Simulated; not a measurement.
# HfN/AlN/NbN: conductance against the thickness of the layer, part 7 of 7

Wanted: T(E), the conductance and its decay constant for HfN/AlN/NbN. The lower electrode is HfN rock salt(111), the upper one NbN rock salt(111); the barrier is AlN wurtzite(0001) (whole bilayers). In the first transport cell, after relaxation, the nearest pair of electrode and barrier is N–Al at 2.53 Å, at a slant, at the lower face and Nb–N at 2.09 Å, along the normal, at the upper one. All share a net of side 3.13 Å, which strains the lower electrode by -2.3 %, the upper one by +0.1 % and the barrier by +0.0 %, against typed lattice constants near PBE's. The first steps treat the bulk electrodes alone.

PBE DFT, plane waves, PAW files (the session's first sound run).

So far, transmission at the Fermi level (a spin, zone mean): step 5 (transmission over a wide range of energy) 1.3e-4; step 6 (conductance, atomic planes in the barrier 4, gap between the electrodes 7.01 Å) 0.0255; step 7 (conductance on a fine mesh, 38 atoms) 1.3e-4; step 8 (conductance, atomic planes in the barrier 12, gap between the electrodes 17.02 Å) 1.3e-5; step 9 (conductance on a fine mesh, atomic planes in the barrier 16, gap between the …) 1.8e-7.

## Step 12: A repeat with changed settings, 38 atoms: accuracy = "high"

This step: PBE DFT, plane waves, PAW files; ballistic transmission by layer matching between semi-infinite leads; changed: accuracy = "high".

System of this step: HfN/AlN/NbN. The cell holds 38 atoms: 19 N, 7 Hf, 4 Al and 8 Nb. Cell: a = 3.130 Å, b = 3.130 Å, c = 62.540 Å, α = 90.0°, β = 90.0°, γ = 120.0°. Regions: left electrode, 15 atoms (8 N and 7 Hf); barrier, 8 atoms (4 N and 4 Al); right electrode, 15 atoms (8 Nb and 7 N). Vacuum lies along c.

It is meant to test how the run responds. Where the input is shown as a difference, that is against the step before, not the twin.

Input file input.yaml:

```yaml
crystal:
  lattice:
    - [3.13, 0.0, 0.0]
    - [-1.565, 2.7106595138, 0.0]
    - [0.0, 0.0, 62.5395754701]
  atoms:
    - { symbol: "N", position: [0.66666667, 0.33333333, 0.1119291256] }
    - { symbol: Hf, position: [0.0, 0.0, 0.1334383197] }
    - { symbol: "N", position: [0.33333333, 0.66666667, 0.1549475137] }
    - { symbol: Hf, position: [0.66666667, 0.33333333, 0.1764567078] }
    - { symbol: "N", position: [0.0, 0.0, 0.1979659018] }
    - { symbol: Hf, position: [0.33333333, 0.66666667, 0.2194750958] }
    - { symbol: "N", position: [0.66666667, 0.33333333, 0.2409842899] }
    - { symbol: Hf, position: [0.0, 0.0, 0.2624934839] }
    - { symbol: "N", position: [0.33333333, 0.66666667, 0.2840026779] }
    - { symbol: Hf, position: [0.66666667, 0.33333333, 0.305511872] }
    - { symbol: "N", position: [0.0, 0.0, 0.327021066] }
    - { symbol: Hf, position: [0.33333333, 0.66666667, 0.3485302601] }
    - { symbol: "N", position: [0.66666667, 0.33333333, 0.3700394541] }
    - { symbol: Hf, position: [0.0, 0.0, 0.3915486481] }
    - { symbol: "N", position: [0.33333333, 0.66666667, 0.410373971] }
    - { symbol: "N", position: [0.66666667, 0.33333333, 0.4488608041] }
    - { symbol: Al, position: [0.0, 0.0, 0.4386924502] }
    - { symbol: "N", position: [0.0, 0.0, 0.4891389032] }
    - { symbol: Al, position: [0.66666667, 0.33333333, 0.4791255471] }
    - { symbol: "N", position: [0.66666667, 0.33333333, 0.5293962719] }
    - { symbol: Al, position: [0.0, 0.0, 0.5194081622] }
    - { symbol: "N", position: [0.0, 0.0, 0.5691407064] }
    - { symbol: Al, position: [0.66666667, 0.33333333, 0.5597315894] }
    - { symbol: Nb, position: [0.0, 0.0, 0.6025090486] }
    - { symbol: "N", position: [0.33333333, 0.66666667, 0.6232390929] }
    - { symbol: Nb, position: [0.66666667, 0.33333333, 0.6436107684] }
    - { symbol: "N", position: [0.0, 0.0, 0.6639824439] }
    - { symbol: Nb, position: [0.33333333, 0.66666667, 0.6843541194] }
    - { symbol: "N", position: [0.66666667, 0.33333333, 0.7047257949] }
    - { symbol: Nb, position: [0.0, 0.0, 0.7250974704] }
    - { symbol: "N", position: [0.33333333, 0.66666667, 0.7454691459] }
    - { symbol: Nb, position: [0.66666667, 0.33333333, 0.7658408214] }
    - { symbol: "N", position: [0.0, 0.0, 0.7862124969] }
    - { symbol: Nb, position: [0.33333333, 0.66666667, 0.8065841724] }
    - { symbol: "N", position: [0.66666667, 0.33333333, 0.8269558479] }
    - { symbol: Nb, position: [0.0, 0.0, 0.8473275234] }
    - { symbol: "N", position: [0.33333333, 0.66666667, 0.8676991989] }
    - { symbol: Nb, position: [0.66666667, 0.33333333, 0.8880708744] }
kpoints:
  mp_grid: { grid: [12, 12, 1] }
scf:
  occupations: { method: fermi_dirac, width: 0.1 }
  max_iter: 150
hamiltonian:
  xc: pbe
output:
  transmission:
    kmesh: [12, 12]
    e_range: [-4, 2]
    de: 0.1
    leads: [[6, 8], [30, 32]]
  dos: { projected: true, e_range: [-6, 5], de: 0.05 }
  write_potential: true
  write_density: true
  volumetric_format: npy
accuracy: high
```

Launch:

```
dft run input.yaml --threads 4 --pin off --max-ram 12288MiB --backend cpu --events-out ev --progress --plain --runs-dir out
```

Numbers of over 12 decimals in the logs are rounded to 6 here.

The log of the run:

```text
[...]
Crystal: 38 atoms, lattice volume = 530.609 Å³
Basis set: ecut = 420 eV, 10289 PW (Γ)
Bands: 236, of which v1, the nominal top of the filled ones, is band 197 counted from 1 (196 counted from 0)
Symmetry: 6 space group operations
[...]
k-points: 19 of 144 (time reversal used)
[...]
SCF iter   1: F=—  HF=-155961.411761 eV  |F-HF|=—  |Δ(HF+E_count)|=         —  Δρ=3.17e-2  dr2=1.63e3  ethr=1.77e-3  ⟨swp⟩=8.1  Hψ=20569  notcnv=0  defer=11
[...]
SCF iter  14: F=-155957.409816 eV  HF=-155957.409816 eV  |F-HF|=2.88e-8  |Δ(HF+E_count)|=   7.28e-9  Δρ=1.22e-6  dr2=3.30e-8  ethr=2.54e-11  ⟨swp⟩=14.1  Hψ=17371  notcnv=0
SCF 1 converged in 14 iterations: F = -155957.409816 eV  dr2 = 3.30e-8
[...]
transmission: 109 of 1083 steps passed
transmission: 219 of 1083 steps passed
[...]
transmission: 1083 of 1083 steps passed
[...]
SCF converged after 14 iterations
Free energy (F): -155957.409816 eV
[...]
Internal energy: -155956.932019 eV  (E = F + TS)
E sigma→0 (E₀):  -155957.170917 eV
Entropy (-TS):   -0.477797 eV (-12.574 meV/atom)
Fermi energy:    13.740918 eV
[...]
--- Band table (eV; the first three rows and the last of 19) ---
  k-point 0: bands = [... 193 lower, 13.0291, 13.2474, 13.2922, 13.2922, 13.4831, 13.5299, 13.5299, 13.7074, ... 35 higher]
  k-point 1: bands = [... 193 lower, 13.0687, 13.1603, 13.3147, 13.4266, 13.4362, 13.5315, 13.5900, 13.7219, ... 35 higher]
  k-point 2: bands = [... 193 lower, 13.0200, 13.3145, 13.3747, 13.3782, 13.5279, 13.6154, 13.7720, 13.8281, ... 35 higher]
  k-point 18: bands = [... 193 lower, 13.5352, 13.8941, 14.1940, 14.2142, 14.3172, 14.6688, 14.6918, 14.6970, ... 35 higher]
--- Transmission ---
  basis      : 73 plane waves across, 57 finite elements along
  points     : 19, standing for a mesh of 12 x 12
[...]
channels       : 1.291667e0 a spin
[...]
slowest decay  : 0.3695 /Å at (0.3333, 0.3333)
[...]
channels       : 1.763889e0 a spin
[...]
slowest decay  : 0.0344 /Å at (0.3333, 0.3333)
  junction   : crystal 0 to crystal 1, 16.26 to 45.22 Å
    transmission   : 1.344720e-4 a spin
[...]
```

The job ended after 4.3 min (4 threads of Arm Neoverse V1, shared host; peak memory 4.3 GiB; 17 min of CPU time).

Numbers from this step:

```
free energy                                         : -155957.4098 eV
Fermi energy                                        : 13.74 eV
transmission at the Fermi level (a spin, zone mean) : 1.34e-4
channels of the lower lead                          : 1.292
channels of the upper lead                          : 1.764
potential step in the upper lead                    : 17.6 meV
```

One spin. Transmission, zone mean against energy, zero at the Fermi level:

| energy (eV) | transmission, zone mean |
| --- | --- |
| -4.00 | 0.00183 |
| -3.80 | 0.00146 |
| -3.60 | 0.0108 |
| -3.50 | 0.0515 |
| -3.40 | 0.0179 |
| -3.20 | 0.0129 |
| -3.00 | 0.0207 |
| -2.80 | 0.0431 |
| -2.60 | 0.0155 |
| -2.30 | 0.0267 |
| -2.10 | 0.00333 |
| -1.90 | 6.4e-4 |
| -1.70 | 3.0e-4 |
| -1.50 | 4.2e-4 |
| -1.30 | 3.1e-4 |
| -1.10 | 1.9e-4 |
| -0.90 | 2.3e-4 |
| -0.70 | 1.2e-4 |
| -0.50 | 1.1e-4 |
| -0.30 | 1.6e-4 |
| -0.10 | 1.0e-4 |
| 0.00 | 1.3e-4 |
| 0.10 | 1.6e-4 |
| 0.30 | 7.7e-5 |
| 0.60 | 4.3e-5 |
| 0.80 | 3.9e-5 |
| 1.00 | 4.7e-5 |
| 1.20 | 6.9e-5 |
| 1.40 | 8.0e-5 |
| 1.60 | 7.8e-5 |
| 1.80 | 1.3e-4 |
| 2.00 | 1.9e-4 |

One spin. Table of open channels, zone mean by energy, zero at the Fermi level:

| energy (eV) | lower lead | upper lead |
| --- | --- | --- |
| -4.00 | 0.812 | 0.208 |
| -3.80 | 0.417 | 0.208 |
| -3.60 | 0.354 | 0.25 |
| -3.40 | 0.167 | 0.333 |
| -3.20 | 0.167 | 0.396 |
| -3.00 | 0.118 | 0.396 |
| -2.80 | 0.188 | 0.646 |
| -2.60 | 0.271 | 0.729 |
| -2.30 | 0.396 | 0.729 |
| -2.10 | 0.396 | 0.938 |
| -1.90 | 0.438 | 0.958 |
| -1.70 | 0.521 | 1.25 |
| -1.50 | 0.729 | 1.25 |
| -1.30 | 0.729 | 1.33 |
| -1.10 | 0.729 | 1.33 |
| -0.90 | 0.819 | 1.54 |
| -0.70 | 0.944 | 1.54 |
| -0.50 | 1.11 | 1.67 |
| -0.30 | 1.15 | 1.88 |
| -0.10 | 1.25 | 1.97 |
| 0.00 | 1.29 | 1.76 |
| 0.10 | 1.38 | 1.93 |
| 0.30 | 1.42 | 1.89 |
| 0.60 | 1.46 | 2.01 |
| 0.80 | 1.54 | 2.35 |
| 1.00 | 1.67 | 2.31 |
| 1.20 | 1.71 | 2.60 |
| 1.40 | 1.67 | 2.56 |
| 1.60 | 1.83 | 2.69 |
| 1.80 | 1.62 | 2.52 |
| 2.00 | 1.80 | 2.24 |

Transmission over k1 and k2. At 0.0000 eV from the Fermi level.

Ten even steps from '0' (0.00 × 1e-3) to '9' (1.18 × 1e-3):
```
020000209009
101000101000
100100100100
100000000019
000000000000
021100300112
000000000000
191000000000
100100100100
100010100010
090090200002
001110001110
```
Columns: k1 (b1) from -0.5 to 0.417; rows upwards: k2 (b2) from -0.5 to 0.417.

Open channels of the lower lead over k1 and k2. At 0.0000 eV from the Fermi level.

Values, 12 rows by 12 columns:
```
1.00 1.00 1.00 2.00 2.00 1.00 1.00 1.00 1.00 1.00 1.00 1.00
1.00 1.00 1.00 1.00 2.00 1.00 1.00 1.00 1.00 1.00 0.00 1.00
2.00 2.00 1.00 1.00 2.00 2.00 1.00 1.00 2.00 2.00 1.00 1.00
1.00 2.00 2.00 2.00 1.00 1.00 1.00 2.00 2.00 2.00 1.00 1.00
1.00 1.00 1.00 2.00 1.00 2.00 2.00 1.00 2.00 1.00 1.00 1.00
1.00 1.00 1.00 1.00 1.00 2.00 3.00 2.00 1.00 1.00 1.00 1.00
1.00 1.00 1.00 1.00 2.00 1.00 2.00 2.00 1.00 2.00 1.00 1.00
1.00 1.00 1.00 2.00 2.00 2.00 1.00 1.00 1.00 2.00 2.00 2.00
2.00 1.00 1.00 2.00 2.00 1.00 1.00 2.00 2.00 1.00 1.00 2.00
1.00 1.00 0.00 1.00 1.00 1.00 1.00 1.00 2.00 1.00 1.00 1.00
1.00 1.00 1.00 1.00 1.00 1.00 1.00 1.00 2.00 2.00 1.00 1.00
1.00 1.00 1.00 2.00 1.00 1.00 1.00 1.00 1.00 2.00 1.00 1.00
```
Columns: k1 (b1) from -0.5 to 0.417; rows upwards: k2 (b2) from -0.5 to 0.417.

Open channels of the upper lead over k1 and k2. At 0.0000 eV from the Fermi level.

Values, 12 rows by 12 columns:
```
1.00 1.00 2.00 1.00 1.00 2.00 1.00 1.00 1.00 1.00 1.00 1.00
1.00 2.00 1.00 2.00 1.00 2.00 1.00 2.00 1.00 1.00 0.00 1.00
2.00 1.00 2.00 3.00 3.00 3.00 3.00 2.00 1.00 2.00 1.00 1.00
1.00 1.00 1.00 3.00 3.00 3.00 3.00 3.00 1.00 1.00 1.00 1.00
1.00 2.00 2.00 3.00 3.00 4.00 4.00 3.00 3.00 2.00 2.00 1.00
1.00 1.00 1.00 3.00 3.00 4.00 5.00 4.00 3.00 3.00 1.00 1.00
1.00 1.00 2.00 2.00 3.00 3.00 4.00 4.00 3.00 3.00 2.00 2.00
1.00 1.00 1.00 1.00 1.00 3.00 3.00 3.00 3.00 3.00 1.00 1.00
2.00 1.00 1.00 2.00 1.00 2.00 3.00 3.00 3.00 3.00 2.00 1.00
1.00 1.00 0.00 1.00 1.00 2.00 1.00 2.00 1.00 2.00 1.00 2.00
1.00 1.00 1.00 1.00 1.00 1.00 1.00 2.00 1.00 1.00 2.00 1.00
1.00 1.00 1.00 2.00 1.00 1.00 1.00 1.00 1.00 2.00 1.00 1.00
```
Columns: k1 (b1) from -0.5 to 0.417; rows upwards: k2 (b2) from -0.5 to 0.417.

Projected DOS an atom over height of the atomic layer and energy from the Fermi level. Layers: N Hf N Hf N Hf N Hf N Hf N Hf N Hf N Al N Al N Al N Al N Nb N Nb N Nb N Nb N Nb N Nb N Nb N Nb; projections on atoms miss part of the total, and the computed bands can run out at the top of the range; a column is the mean of 3 neighbouring layers, the last of those left over.

Ten even steps from '0' (0.00 states/eV) to '9' (1.65 states/eV), each cell a mean:
```
1434200212222
1324200227455
1213200347475
0312100258597
0212100246467
1312100135355
0212000123244
2212000323234
8111000313236
4101000212126
3111000101113
2000000112123
4000233111111
2000447111011
0000447201010
0000335400000
0110224300000
2221213300000
3243312211211
5454512232323
3798612243334
3696323288968
```
Columns: height of the atomic layer (Å) from 8.35 to 54.9 (not evenly spaced); rows upwards: energy from the Fermi level (eV) from -6 to 3.15.

The transmission at the Fermi level, both spins, is 2.7e-4 against 2.7e-4 in the twin: no change within 1 %.

## Step 13: A repeat with changed settings, 34 atoms

This step: PBE DFT, plane waves, PAW files; ballistic transmission by layer matching between semi-infinite leads; changed: output.transmission.kmesh = [15, 15], output.transmission.kmesh = [15, 15].

System of this step: HfN/AlN/NbN. The cell holds 34 atoms: 17 N, 7 Hf, 2 Al and 8 Nb. Cell: a = 3.130 Å, b = 3.130 Å, c = 57.536 Å, α = 90.0°, β = 90.0°, γ = 120.0°. Regions: left electrode, 15 atoms (8 N and 7 Hf); barrier, 4 atoms (2 N and 2 Al); right electrode, 15 atoms (8 Nb and 7 N). Vacuum lies along c.

This run repeats an earlier one, its twin (the conductance run, 4 atomic planes between the electrodes), with one setting changed (output.transmission.kmesh; files written aside). It is meant to test whether the mesh across the current is converged. Where the input is shown as a difference, that is against the step before, not the twin.

Input file input.yaml:

```yaml
crystal:
  lattice:
    - [3.13, 0.0, 0.0]
    - [-1.565, 2.7106595138, 0.0]
    - [0.0, 0.0, 57.5362966615]
  atoms:
    - { symbol: "N", position: [0.66666667, 0.33333333, 0.1216623315] }
    - { symbol: Hf, position: [0.0, 0.0, 0.1450419361] }
    - { symbol: "N", position: [0.33333333, 0.66666667, 0.1684215407] }
    - { symbol: Hf, position: [0.66666667, 0.33333333, 0.1918011452] }
    - { symbol: "N", position: [0.0, 0.0, 0.2151807498] }
    - { symbol: Hf, position: [0.33333333, 0.66666667, 0.2385603544] }
    - { symbol: "N", position: [0.66666667, 0.33333333, 0.2619399589] }
    - { symbol: Hf, position: [0.0, 0.0, 0.2853195635] }
    - { symbol: "N", position: [0.33333333, 0.66666667, 0.308699168] }
    - { symbol: Hf, position: [0.66666667, 0.33333333, 0.3320787726] }
    - { symbol: "N", position: [0.0, 0.0, 0.3554583772] }
    - { symbol: Hf, position: [0.33333333, 0.66666667, 0.3788379817] }
    - { symbol: "N", position: [0.66666667, 0.33333333, 0.4022175863] }
    - { symbol: Hf, position: [0.0, 0.0, 0.4255971908] }
    - { symbol: "N", position: [0.33333333, 0.66666667, 0.4460595384] }
    - { symbol: "N", position: [0.66666667, 0.33333333, 0.4878931346] }
    - { symbol: Al, position: [0.0, 0.0, 0.4768405544] }
    - { symbol: "N", position: [0.0, 0.0, 0.5316737629] }
    - { symbol: Al, position: [0.66666667, 0.33333333, 0.5214464418] }
    - { symbol: Nb, position: [0.0, 0.0, 0.5679437712] }
    - { symbol: "N", position: [0.33333333, 0.66666667, 0.5904764723] }
    - { symbol: Nb, position: [0.66666667, 0.33333333, 0.6126196412] }
    - { symbol: "N", position: [0.0, 0.0, 0.6347628101] }
    - { symbol: Nb, position: [0.33333333, 0.66666667, 0.6569059791] }
    - { symbol: "N", position: [0.66666667, 0.33333333, 0.679049148] }
    - { symbol: Nb, position: [0.0, 0.0, 0.701192317] }
    - { symbol: "N", position: [0.33333333, 0.66666667, 0.7233354859] }
    - { symbol: Nb, position: [0.66666667, 0.33333333, 0.7454786548] }
    - { symbol: "N", position: [0.0, 0.0, 0.7676218238] }
    - { symbol: Nb, position: [0.33333333, 0.66666667, 0.7897649927] }
    - { symbol: "N", position: [0.66666667, 0.33333333, 0.8119081616] }
    - { symbol: Nb, position: [0.0, 0.0, 0.8340513306] }
    - { symbol: "N", position: [0.33333333, 0.66666667, 0.8561944995] }
    - { symbol: Nb, position: [0.66666667, 0.33333333, 0.8783376685] }
kpoints:
  mp_grid: { grid: [12, 12, 1] }
scf:
  occupations: { method: fermi_dirac, width: 0.1 }
  max_iter: 150
hamiltonian:
  xc: pbe
output:
  transmission:
    kmesh: [15, 15]
    e_range: [-0.26, 0.27]
    de: 0.0375
    leads: [[6, 8], [26, 28]]
```

The log of the run:

```text
[...]
Crystal: 34 atoms, lattice volume = 488.159 Å³
Basis set: ecut = 420 eV, 9493 PW (Γ)
Bands: 227, of which v1, the nominal top of the filled ones, is band 189 counted from 1 (188 counted from 0)
Symmetry: 6 space group operations
[...]
k-points: 19 of 144 (time reversal used)
[...]
SCF iter   1: F=—  HF=-154112.466688 eV  |F-HF|=—  |Δ(HF+E_count)|=         —  Δρ=3.17e-2  dr2=1.24e3  ethr=1.77e-3  ⟨swp⟩=7.8  Hψ=19807  notcnv=0  defer=17
[...]
SCF iter  15: F=-154108.910234 eV  HF=-154108.910234 eV  |F-HF|=4.22e-9  |Δ(HF+E_count)|=   3.73e-9  Δρ=6.03e-7  dr2=4.37e-9  ethr=2.65e-11  ⟨swp⟩=13.2  Hψ=14178  notcnv=0
SCF 1 converged in 15 iterations: F = -154108.910234 eV  dr2 = 4.37e-9
[...]
transmission: 116 of 1134 steps passed
transmission: 230 of 1134 steps passed
[...]
transmission: 1134 of 1134 steps passed
SCF converged after 15 iterations
Free energy (F): -154108.910234 eV
[...]
Internal energy: -154108.432345 eV  (E = F + TS)
E sigma→0 (E₀):  -154108.671290 eV
Entropy (-TS):   -0.477889 eV (-14.056 meV/atom)
Fermi energy:    14.193936 eV
[...]
--- Band table (eV; the first three rows and the last of 19) ---
  k-point 0: bands = [... 185 lower, 13.4823, 13.6970, 13.7453, 13.7453, 13.9366, 13.9829, 13.9829, 14.1603, ... 34 higher]
  k-point 1: bands = [... 185 lower, 13.5210, 13.6138, 13.7678, 13.8780, 13.8893, 13.9846, 14.0436, 14.1733, ... 34 higher]
  k-point 2: bands = [... 185 lower, 13.4739, 13.7676, 13.8275, 13.8298, 13.9810, 14.0689, 14.2255, 14.2812, ... 34 higher]
  k-point 18: bands = [... 185 lower, 13.9884, 14.3498, 14.6477, 14.6674, 14.7733, 15.1212, 15.1446, 15.1501, ... 34 higher]
--- Transmission ---
  basis      : 73 plane waves across, 42 finite elements along
  points     : 27, standing for a mesh of 15 x 15
[...]
filled         : 1.5 meV under the level at which it is neutral
    channels       : 1.293333e0 a spin
[...]
slowest decay  : 0.3690 /Å at (0.3333, 0.3333)
[...]
filled         : 6.8 meV under the level at which it is neutral
    channels       : 1.862222e0 a spin
[...]
slowest decay  : 0.0088 /Å at (0.2000, 0.2000)
  junction   : crystal 0 to crystal 1, 16.26 to 40.47 Å
    transmission   : 2.079777e-2 a spin
    conductance    : 2.1114e13 S/m² at 300 K (2.1176e13 on every other energy)
[...]
resistance     : 4.6644e-2 Ω µm² beyond half of each lead's own
```

Wall time 3 min (4 threads); peak memory 3.2 GiB; 11 min of CPU time.

Residual by cycle:

cycle, log10 residual and a bar from the least value:
```
        1        3.1 ##############################
        2        2.9 #############################
        4        1.1 #########################
        5        0.9 ########################
        6        0.6 ########################
        7       -0.1 ######################
        9       -3.4 #############
       10       -3.1 ##############
       11       -4.5 ##########
       12       -5.3 ########
       14       -6.8 ####
       15       -8.4
```

The run finished with changed settings (output.transmission.kmesh = [15, 15] and output.transmission.kmesh = [15, 15]); it serves as a test.

The conductance is 2.1e13 S/m² against 2.4e13 S/m² in the twin: a change of -11 %, at 0.71 times the CPU time.

The two runs compared:

| quantity | this run | sound run | difference |
| --- | --- | --- | --- |
| transmission at the Fermi level (a spin, zone mean) | 0.020798 | 0.025526 | -0.00473 |
| channels of the lower lead | 1.2933 | 1.24 | 0.0533 |
| channels of the upper lead | 1.8622 | 1.8156 | 0.0467 |
| ballistic conductance of the lower lead (S/m²) | 1.191e15 | 1.147e15 | 4.4e13 |
| ballistic conductance of the upper lead (S/m²) | 1.678e15 | 1.664e15 | 1.4e13 |
| junction conductance (S/m²) | 2.111e13 | 2.368e13 | -2.6e12 |
| resistance-area product beyond the leads (Ω um²) | 0.046644 | 0.041502 | 0.00514 |

One result that differs is the transmission at the Fermi level (a spin, zone mean), 0.0208 against 0.0255.

## Step 14: Results

```json
{"1/G at 7.01 Å gap": "0.0422 Ω um²", "1/G at 22.0 Å gap": "5546 Ω um²", "decay constant β": "0.75 Å⁻¹"}
```

In words: A fit of ln G against d gives β = 0.75 Å⁻¹, and step by step the slopes are 1.06, 0.45 and 0.85 Å⁻¹. They differ by more than a fifth, so the fit is an average; how much of this is a real bend and how much error of the runs wasn't traced. At the Fermi level the layers of the barrier in the wide-window run (8 planes) hold from 0.0022 to 0.066 states an eV and atom. The program's largest error estimate on these conductances is 135 %, from the leads' potential steps, in the run that gave 1.8e8 S/m², so that value may be off by a large factor, and what is derived from it shares the doubt. In 4 of these 4 runs a lead's potential steps by more than 25 meV, which the program flags as too much. No spin-orbit coupling, phonons, disorder or image charges enter; the interfaces are ordered, one cell wide and lattice-matched by strain. Semilocal gaps are too small, which can bring a band edge of the barrier nearer to the Fermi level than it is.

[Logs are printed without paths, hosts, clocks, repeated set-up lines and the standing remarks that a program may print on its own settings, such as how far it seeks lower states.]

[Hosts, paths, dates, database ids (printed as entryN), source tags and the programs' standing remarks are cut or masked in the printed files.]
